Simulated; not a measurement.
```cif
data_la
_symmetry_space_group_name_H-M 'P 1'
_symmetry_Int_Tables_number 1
_cell_length_a 12.0000
_cell_length_b 12.0000
_cell_length_c 2.9714
_cell_angle_alpha 90.000
_cell_angle_beta 90.000
_cell_angle_gamma 90.000
_cell_volume 427.88
loop_
_atom_site_label
_atom_site_type_symbol
_atom_site_fract_x
_atom_site_fract_y
_atom_site_fract_z
_atom_site_occupancy
La1 La 0.50000 0.50000 0.00000 1
_calc_subject 'Stretching the linear La chain'
_calc_method 'DFT PBE, plane waves, PAW; relaxation of a chain's period (and 1 further level or step)'
_calc_program 'unnamed code'
_calc_settings_of_one_run 'cutoff 420 eV, 1×1×21 k-mesh, Fermi-Dirac occupations, smearing width 0.05 eV, collinear spin, starting moments 1 μB'
_calc_cost '10 runs, 11 min in all on 8 threads of Arm Neoverse V2, shared host (the runs of this entry)'
_calc_notes 'Values taken over the cell’s volume include its vacuum. The program’s warnings: seeded moment not kept. Spin-orbit coupling is left out. Spin-orbit coupling is left out, which matters for the bands of heavy atoms. No search over magnetic orders was made; another may lie lower. For the perfect chain only parallel moments were started; its antiparallel and spiral orders were not tested. The lead’s cell of one atom keeps the chain straight and evenly spaced; a zigzag or dimerised form may lie lower.'
_calc_relaxed_cell_length '2.971 Å'
_calc_conductance_at_period_x_0p88 '3.35 G₀'
_calc_conductance_at_period_x_1p0 '4.00 G₀'
_calc_conductance_at_period_x_1p13 '4.00 G₀'
_calc_conductance_at_period_x_1p3 '2.65 G₀'
_calc_absolute_moment_at_period_x_0p88 '0 μB'
_calc_absolute_moment_at_period_x_1p0 '0 μB'
_calc_absolute_moment_at_period_x_1p3 '1.99 μB'
```

[Logs are printed without paths, hosts, clocks, repeated set-up lines and the standing remarks that a program may print on its own settings, such as how far it seeks lower states.]

[Hosts, paths, dates, database ids (printed as entryN), source tags and the programs' standing remarks are cut or masked in the printed files.]
